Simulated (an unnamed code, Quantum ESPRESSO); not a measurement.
# Mode couplings of AlRh in the L11 ordering in a second program, part 3 of 6

Each step names its level of theory.

So far, highest frequency, solved or plainly interpolated (cm⁻¹): step 4 (phonons and couplings with ph.x: cold smearing of 0.2 eV) 348. The relaxed cell has a = 2.839, c = 11.853 Å (conventional setting).

The structure was built from a prototype and need not be the compound's stable phase.

## 5. Second program, ground state

Level of this step: DFT PBEsol, scalar-relativistic, plane waves, GBRV ultrasoft pseudopotentials (Quantum ESPRESSO).

ph.x needs a tightly converged ground state on the same k mesh; the cell is that of the step before.

The input, pw.in:

```
&CONTROL
  calculation = 'scf'
  prefix      = 'x'
  outdir      = './tmp'
  pseudo_dir  = './pseudo'
  tprnfor     = .true.
  tstress     = .true.
/
&SYSTEM
  ibrav       = 0
  nat         = 2
  ntyp        = 2
  ecutwfc     = 35.0
  ecutrho     = 280.0
  occupations = 'smearing'
  smearing    = 'mv'
  degauss     = 0.01469973
  nbnd        = 18
/
&ELECTRONS
  conv_thr    = 1.0d-11
  mixing_beta = 0.5
/
ATOMIC_SPECIES
 Al     26.9815  Al.upf
 Rh    102.9055  Rh.upf
CELL_PARAMETERS angstrom
     3.619607364    1.611956681    1.611956681
     1.611956681    3.619607364    1.611956681
     1.611956681    1.611956681    3.619607364
ATOMIC_POSITIONS crystal
 Al     0.000000000   0.000000000   0.000000000
 Rh     0.500000000   0.500000000   0.500000000
K_POINTS automatic
 8 8 8 0 0 0
```

The run is started by

```console
$ OMP_NUM_THREADS=1 mpirun -n 4 pw.x -nk 4 -in pw.in > pw.x.log
```

Output:

```text
[banner, memory and clock lines left out]
Program PWSCF v.7.5

     Message from routine setup:
     using ibrav=0 with symmetry is DISCOURAGED, use correct ibrav instead

     G-vector sticks info

     bravais-lattice index     =            0
     lattice parameter (alat)  =       8.0836  a.u.
     unit-cell volume          =     186.1455 (a.u.)^3
     number of atoms/cell      =            2
     number of atomic types    =            2
     number of electrons       =        18.00
     number of Kohn-Sham states=           18
     kinetic-energy cutoff     =      35.0000  Ry
     charge density cutoff     =     280.0000  Ry
     scf convergence threshold =      1.0E-11
     mixing beta               =       0.5000
     number of iterations used =            8  plain     mixing
     Exchange-correlation= SLA  PW   PSX  PSC
                           (   1   4  10   8   0   0   0)

     celldm(1)=   8.083604  celldm(2)=   0.000000  celldm(3)=   0.000000
     celldm(4)=   0.000000  celldm(5)=   0.000000  celldm(6)=   0.000000

     crystal axes: (cart. coord. in units of alat)
               a(1) = (   0.846165   0.376832   0.376832 )
               a(2) = (   0.376832   0.846165   0.376832 )
               a(3) = (   0.376832   0.376832   0.846165 )

     reciprocal axes: (cart. coord. in units 2 pi/alat)
               b(1) = (  1.628808 -0.501871 -0.501871 )
               b(2) = ( -0.501871  1.628808 -0.501871 )
               b(3) = ( -0.501871 -0.501871  1.628808 )

     PseudoPot. # 1 for Al read from file:
     ./pseudo/Al.upf
     Pseudo is Ultrasoft + core correction, Zval =  3.0
     Using radial grid of  893 points,  3 beta functions with:
                l(1) =   0
                l(2) =   1
                l(3) =   2
     Q(r) pseudized with  8 coefficients,  rinner =    0.900   0.900   0.900
                                                       0.900   0.900

     PseudoPot. # 2 for Rh read from file:
     ./pseudo/Rh.upf
     Pseudo is Ultrasoft + core correction, Zval = 15.0
     Using radial grid of  969 points,  7 beta functions with:
                l(1) =   0
                l(2) =   0
                l(3) =   1
                l(4) =   1
                l(5) =   2
                l(6) =   2
                l(7) =   2
     Q(r) pseudized with  8 coefficients,  rinner =    1.200   1.200   1.200
                                                       1.200   1.200

     atomic species   valence    mass     pseudopotential
     Al                3.00    26.98150     Al( 1.00)
     Rh               15.00   102.90550     Rh( 1.00)

     12 Sym. Ops., with inversion, found

   Cartesian axes

     site n.     atom                  positions (alat units)
         1        Al     tau(   1) = (   0.0000000   0.0000000   0.0000000  )
         2        Rh     tau(   2) = (   0.7999143   0.7999143   0.7999143  )

     number of k points=    65  Marzari-Vanderbilt smearing, width (Ry)=  0.0147
                       cart. coord. in units 2pi/alat
        k(    1) = (   0.0000000   0.0000000   0.0000000), wk =   0.0039062
        k(    2) = (  -0.0627338  -0.0627338   0.2036010), wk =   0.0234375
        k(    3) = (  -0.1254677  -0.1254677   0.4072021), wk =   0.0234375
        k(    4) = (  -0.1882015  -0.1882015   0.6108031), wk =   0.0234375
        k(    5) = (   0.2509353   0.2509353  -0.8144041), wk =   0.0117188
        k(    6) = (  -0.1254677   0.1408672   0.1408672), wk =   0.0234375
        k(    7) = (  -0.1882015   0.0781334   0.3444682), wk =   0.0468750
        k(    8) = (  -0.2509353   0.0153995   0.5480693), wk =   0.0468750
        k(    9) = (   0.1882015   0.4545364  -0.8771380), wk =   0.0468750
        k(   10) = (   0.1254677   0.3918025  -0.6735369), wk =   0.0468750
        k(   11) = (   0.0627338   0.3290687  -0.4699359), wk =   0.0468750
        k(   12) = (   0.0000000   0.2663349  -0.2663349), wk =   0.0234375
        k(   13) = (  -0.2509353   0.2817344   0.2817344), wk =   0.0234375
        k(   14) = (  -0.3136691   0.2190006   0.4853354), wk =   0.0468750
        k(   15) = (   0.1254677   0.6581374  -0.9398718), wk =   0.0468750
        k(   16) = (   0.0627338   0.5954036  -0.7362708), wk =   0.0468750
[...]
k(   58) = (   0.7836050  -0.8144041  -0.2817344), wk =   0.0234375
        k(   59) = (   0.7836050  -0.5480693  -0.5480693), wk =   0.0234375
        k(   60) = (   0.2344001   0.2344001   0.2344001), wk =   0.0078125
        k(   61) = (   0.6735369   0.6735369  -1.1908071), wk =   0.0234375
        k(   62) = (   0.6108031   0.6108031  -0.9872061), wk =   0.0234375
        k(   63) = (   1.1126737  -0.7516703  -0.7516703), wk =   0.0234375
        k(   64) = (   1.0499399  -0.8144041  -0.5480693), wk =   0.0234375
        k(   65) = (  -0.3125335  -0.3125335  -0.3125335), wk =   0.0039062

     Dense  grid:    14733 G-vectors     FFT dimensions: (  45,  45,  45)

     Smooth grid:     5189 G-vectors     FFT dimensions: (  32,  32,  32)

     Initial potential from superposition of free atoms

     starting charge      17.4976, renormalised to      18.0000

     negative rho (up, down):  5.419E-02 0.000E+00
     Starting wfcs are   16 randomized atomic wfcs +    2 random wfcs

     Self-consistent Calculation

     iteration #  1     ecut=    35.00 Ry     beta= 0.50
     Davidson diagonalization with overlap
     ethr =  1.00E-02,  avg # of iterations =  5.6

     negative rho (up, down):  5.805E-02 0.000E+00

     total energy              =    -177.32873004 Ry
     estimated scf accuracy    <       1.23849449 Ry

     iteration #  2     ecut=    35.00 Ry     beta= 0.50
     Davidson diagonalization with overlap
     ethr =  6.88E-03,  avg # of iterations =  2.0

     negative rho (up, down):  5.629E-02 0.000E+00

     total energy              =    -177.63300739 Ry
     estimated scf accuracy    <       2.22229590 Ry

     iteration #  3     ecut=    35.00 Ry     beta= 0.50
     Davidson diagonalization with overlap
     ethr =  6.88E-03,  avg # of iterations =  1.1

     negative rho (up, down):  5.592E-02 0.000E+00

     total energy              =    -177.90867045 Ry
     estimated scf accuracy    <       0.01489145 Ry

     iteration #  4     ecut=    35.00 Ry     beta= 0.50
     Davidson diagonalization with overlap
     ethr =  8.27E-05,  avg # of iterations =  3.3

     negative rho (up, down):  5.616E-02 0.000E+00

     total energy              =    -177.91347783 Ry
     estimated scf accuracy    <       0.03514938 Ry

[...]
13.9379  17.0805  20.6411  21.7205  25.7225  26.0688  27.5528  30.0461
    33.0986  34.2118

          k =-0.1882-0.1882 0.6108 (   653 PWs)   bands (ev):

   -31.2079 -31.0570 -30.9918   8.1257  10.3737  11.3559  12.7027  13.2747
    14.9930  17.3517  18.9086  22.4786  24.6213  25.3292  25.5739  27.7911
    31.8944  34.0220

          k = 0.2509 0.2509-0.8144 (   664 PWs)   bands (ev):

   -31.2570 -31.0506 -31.0051   9.2460  10.1388  11.6898  11.8107  13.1626
    15.5129  17.3510  18.7609  22.7295  23.2375  25.3093  26.3633  26.7757
    29.5825  34.3430

          k =-0.1255 0.1409 0.1409 (   649 PWs)   bands (ev):

   -31.0901 -30.9732 -30.9348   5.2874  10.6829  12.3274  12.7426  13.0031
    13.9036  15.5439  20.9030  25.0570  26.1599  27.6930  29.7473  30.9584
    33.1089  33.9358

          k =-0.1882 0.0781 0.3445 (   642 PWs)   bands (ev):

   -31.0779 -31.0497 -30.9609   6.1392  11.0893  11.7695  12.2072  13.5493
    13.7533  16.2633  21.7028  22.7514  23.6857  28.1029  29.6002  29.8098
    31.0724  34.8773

          k =-0.2509 0.0154 0.5481 (   658 PWs)   bands (ev):

   -31.1571 -31.0624 -31.0024   7.6203  10.7939  11.7416  12.1737  13.0896
    14.7414  17.0568  19.2742  22.3953  23.7534  26.2251  26.9347  29.1748
    32.7517  33.9941

          k = 0.1882 0.4545-0.8771 (   655 PWs)   bands (ev):

[...]
29.9991  36.2254

          k = 0.1255 0.3918-0.6735 (   656 PWs)   bands (ev):

[...]
31.4929  36.0208

          k = 0.0627 0.3291-0.4699 (   655 PWs)   bands (ev):

[...]
33.3406  35.2908

          k = 0.0000 0.2663-0.2663 (   651 PWs)   bands (ev):

[...]
31.2076  34.6448

          k =-0.2509 0.2817 0.2817 (   643 PWs)   bands (ev):

[...]
33.3437  34.6551

          k =-0.3137 0.2190 0.4853 (   650 PWs)   bands (ev):

[...]
33.0442  34.6446

          k = 0.1255 0.6581-0.9399 (   654 PWs)   bands (ev):

[...]
k = 0.0627 0.5954-0.7363 (   657 PWs)   bands (ev):

[...]
k = 0.0000 0.5327-0.5327 (   659 PWs)   bands (ev):

[...]
k =-0.3764 0.4226 0.4226 (   650 PWs)   bands (ev):

[...]
k = 0.0627 0.8617-1.0026 (   649 PWs)   bands (ev):

[...]
k = 0.0000 0.7990-0.7990 (   655 PWs)   bands (ev):

[...]
k = 0.5019-0.5635-0.5635 (   640 PWs)   bands (ev):

[...]
k = 0.0781 0.0781 0.0781 (   653 PWs)   bands (ev):

[...]
k = 0.0154 0.0154 0.2817 (   644 PWs)   bands (ev):

[...]
k =-0.0473-0.0473 0.4853 (   651 PWs)   bands (ev):

[...]
k = 0.3918 0.3918-0.9399 (   658 PWs)   bands (ev):

[...]
k = 0.3291 0.3291-0.7363 (   658 PWs)   bands (ev):

[...]
k = 0.2663 0.2663-0.5327 (   652 PWs)   bands (ev):

[...]
k = 0.2036 0.2036-0.3291 (   635 PWs)   bands (ev):

[...]
k =-0.0473 0.2190 0.2190 (   644 PWs)   bands (ev):

[...]
k =-0.1101 0.1563 0.4226 (   644 PWs)   bands (ev):

[...]
k = 0.3291 0.5954-1.0026 (   652 PWs)   bands (ev):

[...]
k = 0.2663 0.5327-0.7990 (   658 PWs)   bands (ev):

[...]
k =-0.1728 0.3599 0.3599 (   634 PWs)   bands (ev):

[...]
k = 0.7055-0.6262-0.6262 (   653 PWs)   bands (ev):

[...]
k = 0.6427-0.6889-0.4226 (   649 PWs)   bands (ev):

[...]
k = 0.5800-0.7517-0.2190 (   657 PWs)   bands (ev):

[...]
k = 0.5173-0.8144-0.0154 (   652 PWs)   bands (ev):

[...]
k = 0.5800-0.4853-0.4853 (   650 PWs)   bands (ev):

[...]
k = 0.5173-0.5481-0.2817 (   655 PWs)   bands (ev):

[...]
k = 0.4545-0.3445-0.3445 (   650 PWs)   bands (ev):

[...]
k = 0.1563 0.1563 0.1563 (   647 PWs)   bands (ev):

[...]
k = 0.0935 0.0935 0.3599 (   642 PWs)   bands (ev):

[...]
k = 0.5327 0.5327-1.0653 (   649 PWs)   bands (ev):

[...]
k = 0.4699 0.4699-0.8617 (   647 PWs)   bands (ev):

[...]
k = 0.4072 0.4072-0.6581 (   656 PWs)   bands (ev):

[...]
k = 0.0308 0.2971 0.2971 (   637 PWs)   bands (ev):

[...]
k = 0.4699 0.7363-1.1281 (   645 PWs)   bands (ev):

[...]
k = 0.4072 0.6735-0.9245 (   651 PWs)   bands (ev):

[...]
k = 0.3445 0.6108-0.7209 (   652 PWs)   bands (ev):

[...]
k = 0.9091-0.6889-0.6889 (   653 PWs)   bands (ev):

[...]
k = 0.8463-0.7517-0.4853 (   655 PWs)   bands (ev):

[...]
k = 0.7836-0.8144-0.2817 (   654 PWs)   bands (ev):

[...]
31.7375  33.2530

          k = 0.7836-0.5481-0.5481 (   652 PWs)   bands (ev):

[...]
32.0135  33.6516

          k = 0.2344 0.2344 0.2344 (   629 PWs)   bands (ev):

[...]
32.2302  32.8366

          k = 0.6735 0.6735-1.1908 (   637 PWs)   bands (ev):

[...]
31.1287  32.0352

          k = 0.6108 0.6108-0.9872 (   649 PWs)   bands (ev):

   -31.0918 -31.0759 -30.9634   7.6376  10.0104  12.0795  12.3650  13.6155
    13.7420  13.9994  20.5443  24.5750  25.1278  28.0941  29.8335  30.9142
    31.5705  32.9170

          k = 1.1127-0.7517-0.7517 (   630 PWs)   bands (ev):

   -31.0924 -30.9721 -30.9333   6.9036   8.9733  12.2022  12.4053  12.9838
    13.9244  14.0368  24.1596  25.3687  25.8587  28.8739  30.0069  31.0642
    31.6994  32.1117

          k = 1.0499-0.8144-0.5481 (   648 PWs)   bands (ev):

   -31.0821 -31.0510 -30.9607   7.4442   9.7727  11.9309  12.3692  13.5483
    13.7581  13.8881  22.1399  23.0655  26.8241  28.1570  30.3627  31.0847
    31.5576  31.9727

          k =-0.3125-0.3125-0.3125 (   632 PWs)   bands (ev):

   -31.1003 -30.9220 -30.9220   6.7185   8.4143  12.1009  12.6626  12.6626
    14.1267  14.1267  24.5030  27.4505  27.4505  29.1742  29.1742  30.5558
    30.7816  32.3319

     the Fermi energy is    15.0975 ev

!    total energy              =    -177.91556419 Ry
     estimated scf accuracy    <          1.7E-13 Ry
     smearing contrib. (-TS)   =      -0.00033815 Ry
     internal energy E=F+TS    =    -177.91522604 Ry

     The total energy is F=E-TS. E is the sum of the following terms:
     one-electron contribution =     -62.56849582 Ry
     hartree contribution      =      43.97324414 Ry
     xc contribution           =     -34.19553249 Ry
     ewald contribution        =    -125.12444186 Ry

     convergence has been achieved in  12 iterations

     negative rho (up, down):  5.636E-02 0.000E+00

     Forces acting on atoms (cartesian axes, Ry/au):

     atom    1 type  1   force =     0.00000000   -0.00000000    0.00000000
     atom    2 type  2   force =     0.00000000    0.00000000    0.00000000

     Total force =     0.000000     Total SCF correction =     0.000000

     Computing stress (Cartesian axis) and pressure

     negative rho (up, down):  5.636E-02 0.000E+00
          total   stress  (Ry/bohr**3)                   (kbar)     P=      -85.11
  -0.00057858  -0.00006239  -0.00006239          -85.11       -9.18       -9.18
  -0.00006239  -0.00057858  -0.00006239           -9.18      -85.11       -9.18
  -0.00006239  -0.00006239  -0.00057858           -9.18       -9.18      -85.11

     XML data file, charge density, pseudopotentials, collected wavefunctions
```

Numbers from this step:

| Item | Value |
| --- | --- |
| pressure | -8.511 GPa |

With these potentials, mesh and smearing the cell is at -8.5 GPa; at this low cutoff most of that is Pulay stress.

(Part 3 of 6 ends here.)

[Logs are printed without paths, hosts, clocks, repeated set-up lines and the standing remarks that a program may print on its own settings, such as how far it seeks lower states.]

[Hosts, paths, dates, database ids (printed as entryN), source tags and the programs' standing remarks are cut or masked in the printed files.]
